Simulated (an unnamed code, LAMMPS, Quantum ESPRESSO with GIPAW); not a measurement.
# 17O and 177Hf NMR of a model of amorphous hafnia, part 2 of 3

LAMMPS, the unnamed code and Quantum ESPRESSO with GIPAW; PBE.

So far: Making the glass; Relaxing the model.

### 3. Field gradients

Quadrupolar couplings follow from the ground-state density, with its shape near the nuclei restored by PAW, so they come from a single point.

This step: DFT, PBE, plane waves, PAW, scalar-relativistic, field gradients; PAW set soft_1, on the relaxed atoms.

input.yaml reads:

```yaml
crystal:
  lattice:
    - [5.79537643, -0.28328511, 0.07675305]
    - [-0.28328511, 8.2554629, -0.42962846]
    - [0.07675305, -0.42962846, 8.11381003]
  atoms:
    - { symbol: Hf, position: [0.1259351, 0.02068791, 0.96474791] }
    - { symbol: Hf, position: [0.80949388, 0.40804395, 0.04065798] }
[... 22 atom lines left out ...]
    - { symbol: O, position: [0.33268358, 0.82726155, 0.94532298] }
    - { symbol: O, position: [0.61275409, 0.23036766, 0.18494446] }
    - { symbol: O, position: [0.94666753, 0.22423461, 0.81581123] }
    - { symbol: O, position: [0.57439055, 0.84045698, 0.28251319] }
    - { symbol: O, position: [0.60535209, 0.40979016, 0.45909691] }
    - { symbol: O, position: [0.65277635, 0.43016365, 0.81832597] }
  symmetry: { detect: false }
kpoints:
  mp_grid: { grid: [2, 2, 2] }
scf:
  occupations: { method: fixed }
hamiltonian:
  xc: pbe
  pseudopotentials: { kind: paw, frozen_core: stored, paw: { folder: soft_1 } }
output:
  forces: true
  stress: true
  efg: { quadrupole_moments_barn: { Hf: 3.365, O: -0.02558 } }
  write_density: true
  write_potential: true
  elf: true
  volumetric_format: npy
```

Run with:

```
$ dft run input.yaml --threads 4 --pin off --max-ram 16384MiB --backend cpu --events-out ev --progress --plain --runs-dir out
```

The program printed:

```text
[... set-up, SCF cycles and energies left out ...]
--- PAW observables at the nuclei: V_zz in 10²¹ V/m², potentials from the cell's mean, atoms counted from 1 ---
  atom   1  Hf V_zz =   -30.695627   η = 0.5017   by run symmetry: not_imposed   C_q = -2497.5601 MHz
            electrostatic potential = -14182.229839 V   contact ρ = none
  atom   2  Hf V_zz =   +14.699286   η = 0.5154   by run symmetry: not_imposed   C_q = +1196.0124 MHz
            electrostatic potential = -14181.465636 V   contact ρ = none
  atom   3  Hf V_zz =    +8.525722   η = 0.9093   by run symmetry: not_imposed   C_q = +693.6982 MHz
            electrostatic potential = -14182.131652 V   contact ρ = none
  atom   4  Hf V_zz =   +31.936383   η = 0.9082   by run symmetry: not_imposed   C_q = +2598.5146 MHz
            electrostatic potential = -14181.829775 V   contact ρ = none
  atom   5  Hf V_zz =   +26.162053   η = 0.5249   by run symmetry: not_imposed   C_q = +2128.6843 MHz
            electrostatic potential = -14181.875033 V   contact ρ = none
  atom   6  Hf V_zz =   -40.164515   η = 0.6948   by run symmetry: not_imposed   C_q = -3267.9993 MHz
            electrostatic potential = -14182.017924 V   contact ρ = none
  atom   7  Hf V_zz =   +13.993059   η = 0.2404   by run symmetry: not_imposed   C_q = +1138.5500 MHz
            electrostatic potential = -14182.254223 V   contact ρ = none
  atom   8  Hf V_zz =   -32.559378   η = 0.8974   by run symmetry: not_imposed   C_q = -2649.2048 MHz
            electrostatic potential = -14181.974622 V   contact ρ = none
  atom   9  Hf V_zz =   -14.997163   η = 0.4105   by run symmetry: not_imposed   C_q = -1220.2493 MHz
            electrostatic potential = -14181.797926 V   contact ρ = none
  atom  10  Hf V_zz =   -24.951177   η = 0.0805   by run symmetry: not_imposed   C_q = -2030.1610 MHz
            electrostatic potential = -14181.510212 V   contact ρ = none
  atom  11  O  V_zz =    +2.184848   η = 0.5011   by run symmetry: not_imposed   C_q = -1.3514 MHz
            electrostatic potential = -627.945816 V   contact ρ = none
  atom  12  O  V_zz =    -3.257656   η = 0.4084   by run symmetry: not_imposed   C_q = +2.0149 MHz
            electrostatic potential = -627.810384 V   contact ρ = none
  atom  13  O  V_zz =    +1.905993   η = 0.4243   by run symmetry: not_imposed   C_q = -1.1789 MHz
            electrostatic potential = -627.839463 V   contact ρ = none
  atom  14  O  V_zz =    +3.510421   η = 0.9763   by run symmetry: not_imposed   C_q = -2.1713 MHz
            electrostatic potential = -628.647509 V   contact ρ = none
  atom  15  O  V_zz =    -3.045519   η = 0.2398   by run symmetry: not_imposed   C_q = +1.8837 MHz
            electrostatic potential = -628.461021 V   contact ρ = none
  atom  16  O  V_zz =    +2.859338   η = 0.5816   by run symmetry: not_imposed   C_q = -1.7686 MHz
            electrostatic potential = -627.725961 V   contact ρ = none
  atom  17  O  V_zz =    +2.354938   η = 0.5038   by run symmetry: not_imposed   C_q = -1.4566 MHz
            electrostatic potential = -628.238871 V   contact ρ = none
  atom  18  O  V_zz =    -2.069479   η = 0.8766   by run symmetry: not_imposed   C_q = +1.2800 MHz
            electrostatic potential = -628.107870 V   contact ρ = none
  atom  19  O  V_zz =    -3.349453   η = 0.4654   by run symmetry: not_imposed   C_q = +2.0717 MHz
            electrostatic potential = -628.329143 V   contact ρ = none
  atom  20  O  V_zz =    -3.465282   η = 0.2975   by run symmetry: not_imposed   C_q = +2.1434 MHz
            electrostatic potential = -627.827029 V   contact ρ = none
  atom  21  O  V_zz =    -2.289366   η = 0.2643   by run symmetry: not_imposed   C_q = +1.4160 MHz
            electrostatic potential = -628.126068 V   contact ρ = none
  atom  22  O  V_zz =    -3.969311   η = 0.1242   by run symmetry: not_imposed   C_q = +2.4551 MHz
            electrostatic potential = -628.063485 V   contact ρ = none
  atom  23  O  V_zz =    -2.083103   η = 0.1960   by run symmetry: not_imposed   C_q = +1.2884 MHz
            electrostatic potential = -628.343403 V   contact ρ = none
  atom  24  O  V_zz =    +2.289242   η = 0.0024   by run symmetry: not_imposed   C_q = -1.4159 MHz
            electrostatic potential = -627.681632 V   contact ρ = none
  atom  25  O  V_zz =    +1.414796   η = 0.8874   by run symmetry: not_imposed   C_q = -0.8751 MHz
            electrostatic potential = -628.063656 V   contact ρ = none
  atom  26  O  V_zz =    -4.486571   η = 0.4029   by run symmetry: not_imposed   C_q = +2.7750 MHz
            electrostatic potential = -628.013471 V   contact ρ = none
  atom  27  O  V_zz =    +2.394841   η = 0.9016   by run symmetry: not_imposed   C_q = -1.4813 MHz
            electrostatic potential = -628.102196 V   contact ρ = none
  atom  28  O  V_zz =    -4.285327   η = 0.7651   by run symmetry: not_imposed   C_q = +2.6506 MHz
            electrostatic potential = -628.225500 V   contact ρ = none
  atom  29  O  V_zz =    +3.523476   η = 0.9200   by run symmetry: not_imposed   C_q = -2.1793 MHz
            electrostatic potential = -628.313923 V   contact ρ = none
  atom  30  O  V_zz =    -2.307213   η = 0.2147   by run symmetry: not_imposed   C_q = +1.4271 MHz
            electrostatic potential = -628.250686 V   contact ρ = none
--- Band table (eV; the first three rows and the last of 8) ---
[...]
```

The job ended after 24 s (4 threads of Arm Neoverse V2, shared host; peak memory 2 GiB; 95 s of CPU time).

The largest coupling is 3268.0 MHz, on Hf6 (Hf[6]).

### 4. The SCF step for GIPAW

gipaw.x reads the ground state of pw.x, so the SCF is repeated there with files that carry the core reconstruction and a tight threshold.

A patched development version of Quantum ESPRESSO. The PAW files were made with ld1.x from the pslibrary 1.0.0 recipes, with GIPAW reconstruction switched on.

scf.in reads:

```
&control
  calculation = 'scf'
  prefix = 'x'
  outdir = './tmp/'
  pseudo_dir = './'
/
&system
  ibrav = 0
  nat = 30
  ntyp = 2
  ecutwfc = 50
  ecutrho = 330
  nbnd = 120
  nosym = .true.
/
&electrons
  conv_thr = 1.0d-09
  mixing_beta = 0.7
  electron_maxstep = 100
/
ATOMIC_SPECIES
  Hf 178.490 Hf.pbe-spn-kjpaw_psl.1.0.0-gipaw.UPF
  O 15.999 O.pbe-n-kjpaw_psl.1.0.0-gipaw.UPF
CELL_PARAMETERS angstrom
  5.79537643 -0.28328511 0.07675305
  -0.28328511 8.25546290 -0.42962846
  0.07675305 -0.42962846 8.11381003
ATOMIC_POSITIONS crystal
  Hf 0.12593510 0.02068791 0.96474791
  Hf 0.80949388 0.40804395 0.04065798
  Hf 0.87181478 0.34612750 0.60497956
  Hf 0.19421530 0.69261427 0.72147357
  Hf 0.67800715 0.99281116 0.75998887
  Hf 0.66648936 0.65358422 0.42557800
  Hf 0.31578868 0.36422529 0.87254577
  Hf 0.33265493 0.35356844 0.30256754
  Hf 0.78282621 1.04970755 0.27551315
  Hf 0.24165357 0.71445056 0.16522536
  O 0.40586278 0.13053693 0.83604104
  O 0.51635400 0.78431036 0.63786100
  O 0.46728098 0.49525390 0.09790389
  O 0.77949412 0.99360650 1.00681311
  O 0.91108261 0.61066630 0.58510566
  O 0.12520501 0.26970712 0.08733654
  O 0.22253775 0.43966210 0.65885692
  O 0.00952346 0.89662093 0.74206341
  O 0.70705061 1.09712078 0.53924831
  O 0.09066606 0.93423960 0.21015987
  O 0.30877740 0.59773655 0.37576093
  O 0.90642913 0.59374232 0.22599628
  O 1.04182116 0.24320066 0.39527684
  O 0.09366079 0.56308849 0.94293876
  O 0.33268358 0.82726155 0.94532298
  O 0.61275409 0.23036766 0.18494446
  O 0.94666753 0.22423461 0.81581123
  O 0.57439055 0.84045698 0.28251319
  O 0.60535209 0.40979016 0.45909691
  O 0.65277635 0.43016365 0.81832597
K_POINTS automatic
  2 2 2 1 1 1
```

Run with:

```
$ mpirun -np 4 pw.x -nk 2 -in scf.in > scf.out
```

The program printed:

```text
bravais-lattice index     =            0
     lattice parameter (alat)  =      10.9657  a.u.
     unit-cell volume          =    2607.8425 (a.u.)^3
     number of atoms/cell      =           30
     number of atomic types    =            2
     number of electrons       =       240.00
     number of Kohn-Sham states=          120
     kinetic-energy cutoff     =      50.0000  Ry
     charge density cutoff     =     330.0000  Ry
     scf convergence threshold =      1.0E-09
     mixing beta               =       0.7000
     number of iterations used =            8  plain     mixing
     Exchange-correlation= SLA-PW-PBX-PBC
                           (   1   4   3   4   0   0   0)
[...]
Hf               12.00   178.49000     Hf( 1.00)
     O                 6.00    15.99900     O ( 1.00)

     No symmetry found
[...]
number of k points=     4
[...]
Dense  grid:   263987 G-vectors     FFT dimensions: (  64,  96,  90)

     Smooth grid:   124561 G-vectors     FFT dimensions: (  50,  72,  72)

     Initial potential from superposition of free atoms

     starting charge     239.9806, renormalised to     240.0000
     Starting wfcs are  180 randomized atomic wfcs

     Self-consistent Calculation

     iteration #  1     ecut=    50.00 Ry     beta= 0.70
     Davidson diagonalization with overlap
     ethr =  1.00E-02,  avg # of iterations =  1.0

     total energy              =   -7793.08689563 Ry
     estimated scf accuracy    <      12.10596851 Ry

     iteration #  2     ecut=    50.00 Ry     beta= 0.70
     Davidson diagonalization with overlap
     ethr =  5.04E-03,  avg # of iterations =  6.0

     total energy              =   -7797.90130827 Ry
     estimated scf accuracy    <      16.21018774 Ry

     iteration #  3     ecut=    50.00 Ry     beta= 0.70
     Davidson diagonalization with overlap
     ethr =  5.04E-03,  avg # of iterations =  2.0

     total energy              =   -7797.74446088 Ry
     estimated scf accuracy    <       2.90302866 Ry

     iteration #  4     ecut=    50.00 Ry     beta= 0.70
     Davidson diagonalization with overlap
     ethr =  1.21E-03,  avg # of iterations =  6.0

     total energy              =   -7800.26234664 Ry
     estimated scf accuracy    <       1.98256317 Ry

     iteration #  5     ecut=    50.00 Ry     beta= 0.70
     Davidson diagonalization with overlap
     ethr =  8.26E-04,  avg # of iterations =  1.0

     total energy              =   -7799.92882021 Ry
     estimated scf accuracy    <       0.98457526 Ry

     iteration #  6     ecut=    50.00 Ry     beta= 0.70
     Davidson diagonalization with overlap
     ethr =  4.10E-04,  avg # of iterations =  2.0

     total energy              =   -7800.03772063 Ry
     estimated scf accuracy    <       0.18618503 Ry

[...]
total energy              =   -7800.14244089 Ry
[...]
iteration # 29     ecut=    50.00 Ry     beta= 0.70
     Davidson diagonalization with overlap
     ethr =  4.46E-12,  avg # of iterations =  6.2

     total energy              =   -7800.14244090 Ry
     estimated scf accuracy    <          1.5E-09 Ry

     iteration # 30     ecut=    50.00 Ry     beta= 0.70
     Davidson diagonalization with overlap
     ethr =  6.34E-13,  avg # of iterations =  7.2

     total energy              =   -7800.14244090 Ry
     estimated scf accuracy    <          1.3E-09 Ry

     iteration # 31     ecut=    50.00 Ry     beta= 0.70
     Davidson diagonalization with overlap
     ethr =  5.62E-13,  avg # of iterations =  2.0

     End of self-consistent calculation
     [one-electron energies left out]

!    total energy              =   -7800.14244090 Ry
     total all-electron energy =   -304584.699347 Ry
     estimated scf accuracy    <          6.5E-10 Ry

     The total energy is the sum of the following terms:
     one-electron contribution =    -543.98620967 Ry
     hartree contribution      =     412.93173200 Ry
     xc contribution           =    -564.96030583 Ry
     ewald contribution        =   -1170.39475347 Ry
     one-center paw contrib.   =   -5933.73290392 Ry

     convergence has been achieved in  31 iterations
[...]
JOB DONE.
```

(Part 2 of 3 ends here.)

[Banner, clock, file and message-heading lines were taken out of the pw.x and gipaw.x logs.]

[Logs are printed without paths, hosts, clocks, repeated set-up lines and the standing remarks that a program may print on its own settings, such as how far it seeks lower states.]

[Hosts, paths, dates, database ids (printed as entryN), source tags and the programs' standing remarks are cut or masked in the printed files.]

[Where a shifted k mesh is named, it is that of the shielding runs; field gradients and relaxations by the unnamed code can have run on the unshifted mesh.]

[This study's Quantum ESPRESSO runs used a patched development version (8.0dev).]
